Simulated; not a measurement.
# TaC/SiC/TaN: conductance against the thickness of the layer, part 6 of 6

How fast does the current through TaC/SiC/TaN fall with each added layer? The lower electrode is TaC rock salt(111), the upper one TaN rock salt(111); the barrier is SiC wurtzite(0001) (whole bilayers). In the first transport cell, after relaxation, the nearest pair of electrode and barrier is C–C at 2.93 Å, at a slant, too long for a bond, at the lower face and Ta–C at 2.67 Å, along the normal, at the upper one. A gap without bonds adds to the barrier. All share a net of side 3.09 Å, which strains the lower electrode by -2.5 %, the upper one by -1.1 % and the barrier by +0.0 %, against typed lattice constants near PBE's. The first steps treat the bulk electrodes alone.

PBE DFT, plane waves, PAW files (the session's first sound run).

So far. Step 8 (Conductance on a fine mesh, atomic planes in the …): G = 1.1e13 S/m² (1/G = 0.0912 Ω µm²), 0.11 times the step before of this kind. The largest error estimate is 69 %, from the leads' potential steps. In the worse lead the potential repeats within 75 meV, which the program flags as too much for a lead, so G carries that doubt. Step 10 (Decay with thickness): From the end points alone, β = ln(2.92e+14 / 1.1e+13) / 10.07 Å = 3.28 / 10.07 Å = 0.33 Å⁻¹.

**12. A check of the settings, 34 atoms**

This step: PBE DFT, plane waves, PAW files; ballistic transmission by layer matching between semi-infinite leads; changed: output.transmission.temperature = 400.0, output.transmission.e_range = [-3, 3], output.transmission.de = 0.1.

System of this step: TaC/SiC/TaN. The cell holds 34 atoms: 10 C, 15 Ta, 2 Si and 7 N. Cell: a = 3.090 Å, b = 3.090 Å, c = 57.601 Å, α = 90.0°, β = 90.0°, γ = 120.0°. Regions: left electrode, 15 atoms (8 C and 7 Ta); barrier, 4 atoms (2 C and 2 Si); right electrode, 15 atoms (8 Ta and 7 N). Vacuum lies along c.

This run repeats an earlier one, its twin (the conductance run, 4 atomic planes between the electrodes), with three settings changed (output.transmission.e_range, output.transmission.de, output.transmission.temperature; files written aside). It is meant to test what the energy window and step decide and how the leads' temperature enters. Where the input is shown as a difference, that is against the step before, not the twin.

The input, input.yaml:

```yaml
crystal:
  lattice:
    - [3.09, 0.0, 0.0]
    - [-1.545, 2.6760184977, 0.0]
    - [0.0, 0.0, 57.601121914]
  atoms:
    - { symbol: C, position: [0.66666667, 0.33333333, 0.1215254107] }
    - { symbol: Ta, position: [0.0, 0.0, 0.1443474121] }
    - { symbol: C, position: [0.33333333, 0.66666667, 0.1671694134] }
    - { symbol: Ta, position: [0.66666667, 0.33333333, 0.1899914147] }
    - { symbol: C, position: [0.0, 0.0, 0.212813416] }
    - { symbol: Ta, position: [0.33333333, 0.66666667, 0.2356354173] }
    - { symbol: C, position: [0.66666667, 0.33333333, 0.2584574186] }
    - { symbol: Ta, position: [0.0, 0.0, 0.2812794199] }
    - { symbol: C, position: [0.33333333, 0.66666667, 0.3041014212] }
    - { symbol: Ta, position: [0.66666667, 0.33333333, 0.3269234225] }
    - { symbol: C, position: [0.0, 0.0, 0.3497454238] }
    - { symbol: Ta, position: [0.33333333, 0.66666667, 0.3725674251] }
    - { symbol: C, position: [0.66666667, 0.33333333, 0.3953894264] }
    - { symbol: Ta, position: [0.0, 0.0, 0.4182114277] }
    - { symbol: C, position: [0.33333333, 0.66666667, 0.4367652873] }
    - { symbol: C, position: [0.66666667, 0.33333333, 0.4770494557] }
    - { symbol: Si, position: [0.0, 0.0, 0.4828539301] }
    - { symbol: C, position: [0.0, 0.0, 0.5179821373] }
    - { symbol: Si, position: [0.66666667, 0.33333333, 0.5282952529] }
    - { symbol: Ta, position: [0.0, 0.0, 0.5642870137] }
    - { symbol: "N", position: [0.33333333, 0.66666667, 0.5866149482] }
    - { symbol: Ta, position: [0.66666667, 0.33333333, 0.6090656899] }
    - { symbol: "N", position: [0.0, 0.0, 0.6315164315] }
    - { symbol: Ta, position: [0.33333333, 0.66666667, 0.6539671731] }
    - { symbol: "N", position: [0.66666667, 0.33333333, 0.6764179147] }
    - { symbol: Ta, position: [0.0, 0.0, 0.6988686563] }
    - { symbol: "N", position: [0.33333333, 0.66666667, 0.7213193979] }
    - { symbol: Ta, position: [0.66666667, 0.33333333, 0.7437701396] }
    - { symbol: "N", position: [0.0, 0.0, 0.7662208812] }
    - { symbol: Ta, position: [0.33333333, 0.66666667, 0.7886716228] }
    - { symbol: "N", position: [0.66666667, 0.33333333, 0.8111223644] }
    - { symbol: Ta, position: [0.0, 0.0, 0.833573106] }
    - { symbol: "N", position: [0.33333333, 0.66666667, 0.8560238476] }
    - { symbol: Ta, position: [0.66666667, 0.33333333, 0.8784745893] }
kpoints:
  mp_grid: { grid: [12, 12, 1] }
scf:
  occupations: { method: fermi_dirac, width: 0.1 }
  max_iter: 150
hamiltonian:
  xc: pbe
output:
  transmission:
    kmesh: [30, 30]
    e_range: [-3, 3]
    de: 0.1
    leads: [[6, 8], [26, 28]]
    temperature: 400.0
```

On the command line:

```console
$ dft run input.yaml --threads 4 --pin off --max-ram 10240MiB --backend cpu --events-out ev --progress --plain --runs-dir out
```

Numbers of over 12 decimals in the logs are rounded to 6 here.

Output:

```text
[...]
Crystal: 34 atoms, lattice volume = 476.298 Å³
Basis set: ecut = 420 eV, 9253 PW (Γ)
Bands: 173, of which v1, the nominal top of the filled ones, is band 139 counted from 1 (138 counted from 0)
Symmetry: 6 space group operations
[...]
k-points: 19 of 144 (time reversal used)
[...]
SCF iter   1: F=—  HF=-155464.884803 eV  |F-HF|=—  |Δ(HF+E_count)|=         —  Δρ=1.75e-2  dr2=1.11e2  ethr=1.77e-3  ⟨swp⟩=8.2  Hψ=15949  notcnv=0  defer=5
[...]
SCF iter  10: F=-155464.030889 eV  HF=-155464.030889 eV  |F-HF|=1.69e-8  |Δ(HF+E_count)|=   1.14e-9  Δρ=1.08e-6  dr2=1.89e-8  ethr=3.60e-11  ⟨swp⟩=2.2  Hψ=5830  notcnv=0
SCF 1 converged in 10 iterations: F = -155464.030889 eV  dr2 = 1.89e-8
[...]
transmission: 494 of 4914 steps passed
transmission: 988 of 4914 steps passed
[...]
transmission: 4914 of 4914 steps passed
SCF converged after 10 iterations
Free energy (F): -155464.030889 eV
[...]
Internal energy: -155463.532081 eV  (E = F + TS)
E sigma→0 (E₀):  -155463.781485 eV
Entropy (-TS):   -0.498808 eV (-14.671 meV/atom)
Fermi energy:    13.617615 eV
[...]
--- Band table (eV; the first three rows and the last of 19) ---
  k-point 0: bands = [... 135 lower, 12.6947, 13.0926, 13.2704, 13.2704, 13.2889, 13.3585, 13.3585, 13.4745, ... 30 higher]
  k-point 1: bands = [... 135 lower, 12.8398, 12.8489, 12.9222, 12.9911, 13.0824, 13.4332, 13.4445, 13.4448, ... 30 higher]
  k-point 2: bands = [... 135 lower, 12.8699, 12.9932, 13.0065, 13.1343, 13.3206, 13.3286, 13.5154, 13.5815, ... 30 higher]
  k-point 18: bands = [... 135 lower, 13.3765, 13.4715, 13.7445, 14.0678, 14.1839, 14.1934, 14.5510, 14.6598, ... 30 higher]
--- Transmission ---
  basis      : 73 plane waves across, 54 finite elements along
  points     : 91, standing for a mesh of 30 x 30
[...]
channels       : 1.220000e0 a spin
[...]
slowest decay  : 0.1606 /Å at (0.3333, 0.3000)
[...]
channels       : 1.760000e0 a spin
[...]
slowest decay  : 0.0312 /Å at (0.3333, 0.3333)
  junction   : crystal 0 to crystal 1, 16.07 to 40.12 Å
    transmission   : 3.153336e-1 a spin
[...]
```

The job ended after 4.4 min (4 threads of Arm Neoverse V1, shared host; peak memory 2.5 GiB; 17 min of CPU time).

This step gave:

| Property | Result |
| --- | --- |
| free energy | -155464.0309 eV |
| Fermi energy | 13.62 eV |
| transmission at the Fermi level (a spin, zone mean) | 0.3153 |
| channels of the upper lead | 1.76 |
| potential step in the lower lead | 74.7 meV |
| potential step in the upper lead | 17.3 meV |

One spin. Transmission, zone mean against energy, zero at the Fermi level:

| energy (eV) | transmission, zone mean |
| --- | --- |
| -3.00 | 0.0764 |
| -2.70 | 0.0553 |
| -2.40 | 0.0337 |
| -2.10 | 0.0747 |
| -1.90 | 0.0927 |
| -1.60 | 0.120 |
| -1.30 | 0.126 |
| -1.10 | 0.139 |
| -1.00 | 0.116 |
| -0.70 | 0.123 |
| -0.40 | 0.363 |
| -0.10 | 0.326 |
| 0.00 | 0.315 |
| 0.10 | 0.264 |
| 0.40 | 0.165 |
| 0.70 | 0.162 |
| 1.00 | 0.164 |
| 1.30 | 0.146 |
| 1.60 | 0.147 |
| 1.90 | 0.170 |
| 2.10 | 0.184 |
| 2.40 | 0.117 |
| 2.70 | 0.0651 |
| 2.90 | 0.138 |
| 3.00 | 0.101 |

One spin. Open channels, zone mean against energy, zero at the Fermi level:

| energy (eV) | lower lead | upper lead |
| --- | --- | --- |
| -3.00 | 0.76 | 0.617 |
| -2.70 | 0.587 | 0.75 |
| -2.40 | 0.4 | 0.85 |
| -2.10 | 0.273 | 1.03 |
| -1.90 | 0.323 | 1.08 |
| -1.60 | 0.519 | 1.23 |
| -1.30 | 0.712 | 1.33 |
| -1.00 | 0.87 | 1.51 |
| -0.70 | 0.964 | 1.62 |
| -0.40 | 1.08 | 1.74 |
| -0.10 | 1.21 | 1.74 |
| 0.00 | 1.22 | 1.76 |
| 0.10 | 1.23 | 1.86 |
| 0.40 | 1.37 | 1.90 |
| 0.70 | 1.46 | 2.00 |
| 1.00 | 1.64 | 2.23 |
| 1.30 | 1.78 | 2.45 |
| 1.60 | 1.71 | 2.71 |
| 1.90 | 1.90 | 2.44 |
| 2.10 | 2.07 | 2.38 |
| 2.40 | 2.24 | 2.31 |
| 2.70 | 2.03 | 2.15 |
| 3.00 | 1.72 | 2.05 |

Transmission over k1 and k2. At 0.0000 eV from the Fermi level.

Ten even steps from '_' (0.000) to '@' (0.971), each cell a mean:
```
++++++==::::..++**++..::::==++++++==..____##**++####______--
::======--::::----..----::--====++==..____..::....__--______
..::--==------==**::--**==------==--::____::--..____::--..__
**..::--------==##++--==##==--------::::==@@--..________..@@
@@==::--====----==::____..--------------::##@@==..__..__::##
@@##::--**##++--::..________..::--++##**----##@@##..----..%%
##==::::::++::..__..__________......::==--..--++++%%..__..++
::..::--++++..________........__________::++++--..--________
::::::--==##==________....::::::....______--%%==--::::::....
======------++::______..::++****--....____..++--------======
++++++==--------::..__....==##%%**==....__..::--------==++++
++++++====------==..____..::==****++::..____..--==------====
::::::::::::--==##--______....------....______..++**--------
..______..::::--##++..______............________..##**--::..
**--______##--==--::----..__..____________..__..::++::::--::
@@@@..::--==%%%%++::--****==::::..________..::--++##++::::##
@@**::__..__--**@@**::======------::______::------====----**
##@@..________..++%%::::::--------++++--::++##----------::..
::--..::..____..::==::..::----------++**--==##==----------::
::____..--______--..____..========--------..----::--========
==::____..==++====++____..==++++++==::::::==++==..::--==++++
++++--..__##%%@@@@%%==__..==++++++==....==##@@@@**++..::==++
```
Columns: k1 (b1) from -0.5 to 0.467; rows upwards: k2 (b2) from -0.5 to 0.467.

The transmission at the Fermi level, both spins, is 0.631 against 0.630 in the twin: no change within 1 %, at 1.6 times the CPU time.

**13. Results**

```
1/G at 7.35 Å gap : 0.00342 Ω um²
1/G at 17.4 Å gap : 0.0912 Ω um²
decay constant β  : 0.33 Å⁻¹
```

In words: A fit of ln G against d gives β = 0.33 Å⁻¹, and step by step the slopes are 0.22 and 0.43 Å⁻¹. They differ by more than a fifth, so the fit is an average; how much of this is a real bend and how much error of the runs wasn't traced. A transmission of 0.14 across 12 Å is too high for tunnelling deep in a gap, so the spacer works as a low barrier at best. The program's largest error estimate on these conductances is 69 %, from the leads' potential steps, in the run that gave 1.1e13 S/m². In 3 of these 3 runs a lead's potential steps by more than 25 meV, which the program flags as too much. No spin-orbit coupling, phonons, disorder or image charges enter; the interfaces are ordered, one cell wide and lattice-matched by strain. Semilocal gaps are too small, which can bring a band edge of the barrier nearer to the Fermi level than it is.

[Logs are printed without paths, hosts, clocks, repeated set-up lines and the standing remarks that a program may print on its own settings, such as how far it seeks lower states.]

[Hosts, paths, dates, database ids (printed as entryN), source tags and the programs' standing remarks are cut or masked in the printed files.]
